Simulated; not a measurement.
# How the conductance of HfB2/SiC/NbC changes with thickness, part 3 of 3

How fast does the current through HfB2/SiC/NbC fall with each added layer? The lower electrode is HfB2 AlB2(0001), the upper one NbC rock salt(111); the barrier is SiC wurtzite(0001) (whole bilayers). In the first transport cell, after relaxation, the nearest pair of electrode and barrier is B–Si at 2.99 Å, along the normal, too long for a bond, at the lower face and C–C at 2.39 Å, along the normal, at the upper one. A gap without bonds adds to the barrier. All share a net of side 3.15 Å, which strains the lower electrode by +0.0 %, the upper one by -1.0 % and the barrier by +1.9 %, against typed lattice constants near PBE's. The first steps treat the bulk electrodes alone.

PBE DFT, plane waves, PAW files (the session's first sound run).

So far, transmission at the Fermi level (a spin, zone mean): step 5 (transmission over a wide range of energy) 0.0640; step 6 (42 atoms, atomic planes in the barrier 4, gap between the …) 0.148. Also channels of the lower lead: step 5 0.340.

## 7. Conductance, 46 atoms

System of this step: HfB2/SiC/NbC. The cell holds 46 atoms: 16 B, 7 Hf, 12 C, 4 Si and 7 Nb. Its edges and angles: a = 3.150 Å, b = 3.150 Å, c = 68.773 Å, α = 90.0°, β = 90.0°, γ = 120.0°. Regions: left electrode, 23 atoms (16 B and 7 Hf); barrier, 8 atoms (4 C and 4 Si); right electrode, 15 atoms (8 C and 7 Nb). Vacuum lies along c.

Barrier layers are added or taken out in the middle, and the relaxed faces stay.

input.yaml

```yaml
crystal:
  lattice:
    - [3.15, 0.0, 0.0]
    - [-1.575, 2.7279800219, 0.0]
    - [0.0, 0.0, 68.7725331695]
  atoms:
    - { symbol: B, position: [0.33333333, 0.66666667, 0.1017848213] }
    - { symbol: B, position: [0.66666667, 0.33333333, 0.1017848213] }
    - { symbol: Hf, position: [0.0, 0.0, 0.1271240117] }
    - { symbol: B, position: [0.33333333, 0.66666667, 0.152463202] }
    - { symbol: B, position: [0.66666667, 0.33333333, 0.152463202] }
    - { symbol: Hf, position: [0.0, 0.0, 0.1778023924] }
    - { symbol: B, position: [0.33333333, 0.66666667, 0.2031415828] }
    - { symbol: B, position: [0.66666667, 0.33333333, 0.2031415828] }
[... 34 atom lines left out ...]
    - { symbol: Nb, position: [0.0, 0.0, 0.8414704663] }
    - { symbol: C, position: [0.33333333, 0.66666667, 0.8603853704] }
    - { symbol: Nb, position: [0.66666667, 0.33333333, 0.8793002745] }
    - { symbol: C, position: [0.0, 0.0, 0.8982151787] }
kpoints:
  mp_grid: { grid: [12, 12, 1] }
scf:
  occupations: { method: fermi_dirac, width: 0.1 }
  max_iter: 150
hamiltonian:
  xc: pbe
output:
  transmission:
    kmesh: [30, 30]
    e_range: [-0.26, 0.27]
    de: 0.0375
    leads: [[9, 12], [38, 40]]
```

Command:

```
$ dft run input.yaml --threads 4 --pin off --max-ram 10240MiB --backend cpu --events-out ev --progress --plain --runs-dir out
```

The job ended after 5.8 min (4 threads of Intel Xeon at 2.50GHz (Skylake/Cascade Lake), shared host; peak memory 4 GiB).

Numbers from this step:

One spin. Transmission, zone mean against energy, zero at the Fermi level:

```
energy (eV)  transmission, zone mean
     -0.260                   0.0169
     -0.223                   0.0201
     -0.185                   0.0276
     -0.147                   0.0337
     -0.110                   0.0358
     -0.072                   0.0501
     -0.035                   0.0452
      0.003                   0.0555
      0.040                   0.0516
      0.077                   0.0618
      0.115                   0.0521
      0.152                   0.0363
      0.190                   0.0334
      0.228                   0.0301
      0.265                   0.0288
```

One spin. Open channels, zone mean against energy, zero at the Fermi level:

```csv
energy (eV),lower lead,upper lead
-0.260,0.194,1.12
-0.223,0.188,1.11
-0.185,0.208,1.13
-0.147,0.201,1.15
-0.110,0.228,1.14
-0.072,0.268,1.23
-0.035,0.308,1.25
0.003,0.334,1.23
0.040,0.321,1.24
0.077,0.348,1.25
0.115,0.328,1.25
0.152,0.328,1.26
0.190,0.421,1.27
0.228,0.414,1.29
0.265,0.401,1.31
```

Transmission over k1 and k2. At 0.0025 eV from the Fermi level.

Ten even steps from '_' (0.000) to '@' (0.706), each cell a mean:
```
__________________..____________________..@@______@@..______
__________________________________________..________..______
________________________________________..::____________....
++______________________________________==@@______________%%
::____________________..__________________::________________
__________________________________________________..______..
++______________________::______________________--@@..__..##
::____________..________----::________..__________::________
__________________..::--======----::::______________________
____________________..--==++####==--::______________________
________________________==++@@%%%%++--______________________
________________________--==++%%%%++==--____________________
________________________::::--========--::..________________
______________________..________------________..____________
++==..__..%%..____________________..::______________________
::==______==::______________________________________________
__________________..__________________..____________________
++==______________%%::______________________________________
::==..____________++::______________________________________
__________________..________________________________________
________..++______##________________________________________
__________##--____##==__________________====____--==________
```
Columns: k1 (b1) from -0.5 to 0.467; rows upwards: k2 (b2) from -0.5 to 0.467.

G = 4.6e13 S/m² (1/G = 0.0216 Ω µm²), 0.38 times the step before of this kind. The largest error estimate is 64 %, from the leads' potential steps. In the worse lead the potential repeats within 60 meV, which the program flags as too much for a lead, so G carries that doubt.

## 8. Conductance on a fine mesh, atomic planes in the barrier 12, gap between the electrodes 17.43 Å

System of this step: HfB2/SiC/NbC. The cell holds 50 atoms: 16 B, 7 Hf, 14 C, 6 Si and 7 Nb. Cell: a = 3.150 Å, b = 3.150 Å, c = 73.795 Å, α = 90.0°, β = 90.0°, γ = 120.0°. Regions: left electrode, 23 atoms (16 B and 7 Hf); barrier, 12 atoms (6 C and 6 Si); right electrode, 15 atoms (8 C and 7 Nb). Vacuum lies along c.

input.yaml

```yaml
crystal:
  lattice:
    - [3.15, 0.0, 0.0]
    - [-1.575, 2.7279800219, 0.0]
    - [0.0, 0.0, 73.7949046967]
  atoms:
    - { symbol: B, position: [0.33333333, 0.66666667, 0.0948574977] }
    - { symbol: B, position: [0.66666667, 0.33333333, 0.0948574977] }
    - { symbol: Hf, position: [0.0, 0.0, 0.1184721404] }
    - { symbol: B, position: [0.33333333, 0.66666667, 0.1420867831] }
    - { symbol: B, position: [0.66666667, 0.33333333, 0.1420867831] }
    - { symbol: Hf, position: [0.0, 0.0, 0.1657014259] }
    - { symbol: B, position: [0.33333333, 0.66666667, 0.1893160686] }
    - { symbol: B, position: [0.66666667, 0.33333333, 0.1893160686] }
[... 38 atom lines left out ...]
    - { symbol: Nb, position: [0.0, 0.0, 0.8522597507] }
    - { symbol: C, position: [0.33333333, 0.66666667, 0.8698873346] }
    - { symbol: Nb, position: [0.66666667, 0.33333333, 0.8875149185] }
    - { symbol: C, position: [0.0, 0.0, 0.9051425023] }
kpoints:
  mp_grid: { grid: [12, 12, 1] }
scf:
  occupations: { method: fermi_dirac, width: 0.1 }
  max_iter: 150
hamiltonian:
  xc: pbe
output:
  transmission:
    kmesh: [30, 30]
    e_range: [-0.26, 0.27]
    de: 0.0375
    leads: [[9, 12], [42, 44]]
```

Elapsed: 6.9 min, on 4 threads; peak memory 4.5 GiB.

One spin. The transmission, zone mean by energy, zero at the Fermi level:

```
energy (eV)  transmission, zone mean
     -0.260                  0.00263
     -0.223                  0.00309
     -0.185                  0.00788
     -0.147                  0.00541
     -0.110                  0.00569
     -0.072                  0.00863
     -0.035                  0.00636
      0.003                   0.0118
      0.040                  0.00731
      0.077                   0.0138
      0.115                  0.00718
      0.152                  0.00540
      0.190                  0.00513
      0.228                  0.00421
      0.265                  0.00384
```

G = 7.9e12 S/m² (1/G = 0.127 Ω µm²), 0.17 times the step before of this kind. The largest error estimate is 72 %, from the leads' potential steps. In the worse lead the potential repeats within 60 meV, which the program flags as too much for a lead, so G carries that doubt.

## 9. Comparing the runs

Times are for 4 threads of Intel Xeon at 2.50GHz (Skylake/Cascade Lake), shared host. The series side by side:

```
no.  gap between the electrodes (Å)  junction conductance (S/m²)  resistance-area product beyond the leads (Ω um²)     time  memory (GiB)
  1                            7.38                      1.22e14                                          0.005930    5 min           3.6
  2                           12.41                      4.64e13                                           0.01933  5.8 min           4.0
  3                           17.43                      7.86e12                                            0.1250  6.9 min           4.5
```

The runs together. The transmission, zone mean by energy, zero at the Fermi level:

```
energy (eV)    7.38   12.41    17.43
     -0.260  0.0688  0.0169  0.00263
     -0.223  0.0712  0.0201  0.00309
     -0.185  0.0750  0.0276  0.00788
     -0.147  0.0762  0.0337  0.00541
     -0.110  0.0939  0.0358  0.00569
     -0.072   0.114  0.0501  0.00863
     -0.035   0.130  0.0452  0.00636
      0.003   0.148  0.0555   0.0118
      0.040   0.139  0.0516  0.00731
      0.077   0.127  0.0618   0.0138
      0.115   0.116  0.0521  0.00718
      0.152   0.114  0.0363  0.00540
      0.190   0.131  0.0334  0.00513
      0.228   0.134  0.0301  0.00421
      0.265   0.130  0.0288  0.00384
```

## 10. Fit against thickness

This step: Fit of the logarithm of the conductance against the barrier's thickness, from PBE DFT, plane waves, PAW files.

No new run: the logarithm is fitted against the thickness.

Numbers from this step:

```yaml
decay_constant_of_the_conductance: 0.27 Å⁻¹
r_m_s_misfit_of_ln_g: 0.19
```

From the end points alone, β = ln(1.22e+14 / 7.86e+12) / 10.05 Å = 2.75 / 10.05 Å = 0.27 Å⁻¹. One end point carries an error estimate of 72 %; a factor of 1.7 on it would move β by 0.05 Å⁻¹.

## 11. A check of the settings, 46 atoms

This step: PBE DFT, plane waves, PAW files; ballistic transmission by layer matching between semi-infinite leads; changed: output.transmission.kmesh = [6, 6], output.transmission.e_range = [-5, 2], output.transmission.de = 0.05.

System of this step: HfB2/SiC/NbC. The cell holds 46 atoms: 16 B, 7 Hf, 12 C, 4 Si and 7 Nb. Its edges and angles: a = 3.150 Å, b = 3.150 Å, c = 68.773 Å, α = 90.0°, β = 90.0°, γ = 120.0°. Regions: left electrode, 23 atoms (16 B and 7 Hf); barrier, 8 atoms (4 C and 4 Si); right electrode, 15 atoms (8 C and 7 Nb). Vacuum lies along c.

This run repeats an earlier one, its twin (the spectrum run, 8 atomic planes between the electrodes), with three settings changed (output.transmission.kmesh, output.transmission.e_range, output.transmission.de; files written aside). It is meant to test whether the mesh across the current is converged and what the energy window and step decide. Where the input is shown as a difference, that is against the step before, not the twin.

input.yaml

```yaml
crystal:
  lattice:
    - [3.15, 0.0, 0.0]
    - [-1.575, 2.7279800219, 0.0]
    - [0.0, 0.0, 68.7725331695]
  atoms:
    - { symbol: B, position: [0.33333333, 0.66666667, 0.1017848213] }
    - { symbol: B, position: [0.66666667, 0.33333333, 0.1017848213] }
    - { symbol: Hf, position: [0.0, 0.0, 0.1271240117] }
    - { symbol: B, position: [0.33333333, 0.66666667, 0.152463202] }
    - { symbol: B, position: [0.66666667, 0.33333333, 0.152463202] }
    - { symbol: Hf, position: [0.0, 0.0, 0.1778023924] }
    - { symbol: B, position: [0.33333333, 0.66666667, 0.2031415828] }
    - { symbol: B, position: [0.66666667, 0.33333333, 0.2031415828] }
[... 34 atom lines left out ...]
    - { symbol: Nb, position: [0.0, 0.0, 0.8414704663] }
    - { symbol: C, position: [0.33333333, 0.66666667, 0.8603853704] }
    - { symbol: Nb, position: [0.66666667, 0.33333333, 0.8793002745] }
    - { symbol: C, position: [0.0, 0.0, 0.8982151787] }
kpoints:
  mp_grid: { grid: [12, 12, 1] }
scf:
  occupations: { method: fermi_dirac, width: 0.1 }
  max_iter: 150
hamiltonian:
  xc: pbe
output:
  transmission:
    kmesh: [6, 6]
    e_range: [-5, 2]
    de: 0.05
    leads: [[9, 12], [38, 40]]
  dos: { projected: true, e_range: [-6, 5], de: 0.05 }
  write_potential: true
  write_density: true
  volumetric_format: npy
```

Wall time 5.9 min (4 threads); peak memory 4.8 GiB.

Residual by cycle:

cycle, log10 residual and a bar from the least value:
```
        1        1.4 ##############################
        2        0.9 ############################
        3       -0.8 #######################
        4       -2.3 ##################
        5       -2.7 ################
        6       -3.2 ###############
        7       -3.6 #############
        8       -4.2 ###########
        9       -5.0 #########
       10       -6.1 #####
       11       -6.8 ###
       12       -7.7
```

The run finished with changed settings (output.transmission.kmesh = [6, 6], output.transmission.e_range = [-5, 2] and output.transmission.de = 0.05); it serves as a test.

The transmission at the Fermi level, both spins, is 0.322 against 0.128 in the twin: a factor of 2.5.

The two runs compared:

```
                                           quantity  this run  sound run  difference
transmission at the Fermi level (a spin, zone mean)   0.16091   0.064007      0.0969
                         channels of the lower lead   0.69444    0.34028       0.354
                         channels of the upper lead    1.1667       1.25     -0.0833
```

One result that differs is the transmission at the Fermi level (a spin, zone mean), 0.161 against 0.0640.

## 12. The same cell, other settings, 42 atoms

This step: PBE DFT, plane waves, PAW files; ballistic transmission by layer matching between semi-infinite leads; changed: basis.ecutrho_ratio = 12, scf.lower_state_search = "light".

System of this step: HfB2/SiC/NbC. The cell holds 42 atoms: 16 B, 7 Hf, 10 C, 2 Si and 7 Nb. Cell: a = 3.150 Å, b = 3.150 Å, c = 63.750 Å, α = 90.0°, β = 90.0°, γ = 120.0°. Regions: left electrode, 23 atoms (16 B and 7 Hf); barrier, 4 atoms (2 C and 2 Si); right electrode, 15 atoms (8 C and 7 Nb). Vacuum lies along c.

This run repeats an earlier one, its twin (the conductance run, 4 atomic planes between the electrodes), with two settings changed (scf.lower_state_search, basis.ecutrho_ratio; files written aside). It is meant to test how the run responds and whether the cutoff of the density is converged. Where the input is shown as a difference, that is against the step before, not the twin.

input.yaml

```yaml
crystal:
  lattice:
    - [3.15, 0.0, 0.0]
    - [-1.575, 2.7279800219, 0.0]
    - [0.0, 0.0, 63.7501616423]
  atoms:
    - { symbol: B, position: [0.33333333, 0.66666667, 0.1098036432] }
    - { symbol: B, position: [0.66666667, 0.33333333, 0.1098036432] }
    - { symbol: Hf, position: [0.0, 0.0, 0.1371391081] }
    - { symbol: B, position: [0.33333333, 0.66666667, 0.1644745731] }
    - { symbol: B, position: [0.66666667, 0.33333333, 0.1644745731] }
    - { symbol: Hf, position: [0.0, 0.0, 0.191810038] }
    - { symbol: B, position: [0.33333333, 0.66666667, 0.219145503] }
    - { symbol: B, position: [0.66666667, 0.33333333, 0.219145503] }
[... 30 atom lines left out ...]
    - { symbol: Nb, position: [0.0, 0.0, 0.8289811769] }
    - { symbol: C, position: [0.33333333, 0.66666667, 0.8493862369] }
    - { symbol: Nb, position: [0.66666667, 0.33333333, 0.8697912969] }
    - { symbol: C, position: [0.0, 0.0, 0.8901963568] }
kpoints:
  mp_grid: { grid: [12, 12, 1] }
scf:
  occupations: { method: fermi_dirac, width: 0.1 }
  max_iter: 150
  lower_state_search: light
hamiltonian:
  xc: pbe
output:
  transmission:
    kmesh: [30, 30]
    e_range: [-0.26, 0.27]
    de: 0.0375
    leads: [[9, 12], [34, 36]]
basis:
  ecutrho_ratio: 12
```

It took 5 min on 4 threads; peak memory 4.4 GiB; 18 min of CPU time.

Numbers from this step:

```yaml
free_energy: -148209.5712 eV
fermi_energy: 12.76 eV
transmission_at_the_fermi_level_a_spin_zone_mean: 0.1478
potential_step_in_the_lower_lead: 60.6 meV
ballistic_conductance_of_the_lower_lead: 2.80e14 S/m²
potential_step_in_the_upper_lead: 10.4 meV
junction_conductance: 1.22e14 S/m²
error_estimates_by_source_in_the_log_s_order: 0.9, 0, 19.5, 33.7, 11 %
resistance_area_product_beyond_the_leads: 0.005930 Ω um²
```

One spin. Table of transmission, zone mean by energy, zero at the Fermi level:

```
energy (eV)  transmission, zone mean
     -0.260                   0.0688
     -0.223                   0.0712
     -0.185                   0.0750
     -0.147                   0.0762
     -0.110                   0.0939
     -0.072                    0.114
     -0.035                    0.130
      0.003                    0.148
      0.040                    0.139
      0.077                    0.127
      0.115                    0.116
      0.152                    0.114
      0.190                    0.131
      0.228                    0.134
      0.265                    0.130
```

One spin. The open channels, zone mean by energy, zero at the Fermi level:

```csv
energy (eV),lower lead,upper lead
-0.260,0.194,1.12
-0.223,0.188,1.11
-0.185,0.208,1.13
-0.147,0.201,1.15
-0.110,0.228,1.14
-0.072,0.268,1.23
-0.035,0.308,1.25
0.003,0.334,1.23
0.040,0.321,1.24
0.077,0.348,1.25
0.115,0.328,1.25
0.152,0.328,1.26
0.190,0.421,1.27
0.228,0.428,1.29
0.265,0.401,1.31
```

Transmission over k1 and k2. At 0.0025 eV from the Fermi level.

Ten even steps from '0' (0.000) to '9' (0.927), each cell a mean:
```
000000020200000000007700059100
000000000300000000005900004720
000000000540000000007900000186
500000000082000000004600000004
210000000028000000000300000000
000000000001100000000100001110
510353200000720000027501369787
200013760000765000087100022112
000000000557777776600000000000
000000000037767767700000000000
000000000002778977800000000000
000000000000776776771000000000
000000000000767767776400000000
000000000057111177711107500000
587696100584000004600000465100
224342210220000000300000002201
000000000200000000080000000002
520000000520000000047000000000
286000000970000000007300000000
004720000950000000000400000000
000293000860000000000101000000
000026300560000000004400340000
```
Columns: k1 (b1) from -0.5 to 0.467; rows upwards: k2 (b2) from -0.5 to 0.467.

The conductance is 1.2e14 S/m² against 1.2e14 S/m² in the twin: no change within 1 %.

## 13. Results

* 1/G at 7.38 Å gap: 0.00816 Ω um²
* 1/G at 17.4 Å gap: 0.127 Ω um²
* decay constant β: 0.27 Å⁻¹

What this shows: A fit of ln G against d gives β = 0.27 Å⁻¹, and step by step the slopes are 0.19 and 0.35 Å⁻¹. They differ by more than a fifth, so the fit is an average; how much of this is a real bend and how much error of the runs wasn't traced. At the Fermi level the layers of the barrier in the wide-window run (8 planes) hold from 0.060 to 0.83 states an eV and atom: none is empty there, through tails of the electrodes' states or through bands of its own. The program's largest error estimate on these conductances is 72 %, from the leads' potential steps, in the run that gave 7.9e12 S/m². In 3 of these 3 runs a lead's potential steps by more than 25 meV, which the program flags as too much. No spin-orbit coupling, phonons, disorder or image charges enter; the interfaces are ordered, one cell wide and lattice-matched by strain. Semilocal gaps are too small, which can bring a band edge of the barrier nearer to the Fermi level than it is.

[Logs are printed without paths, hosts, clocks, repeated set-up lines and the standing remarks that a program may print on its own settings, such as how far it seeks lower states.]

[Hosts, paths, dates, database ids (printed as entryN), source tags and the programs' standing remarks are cut or masked in the printed files.]
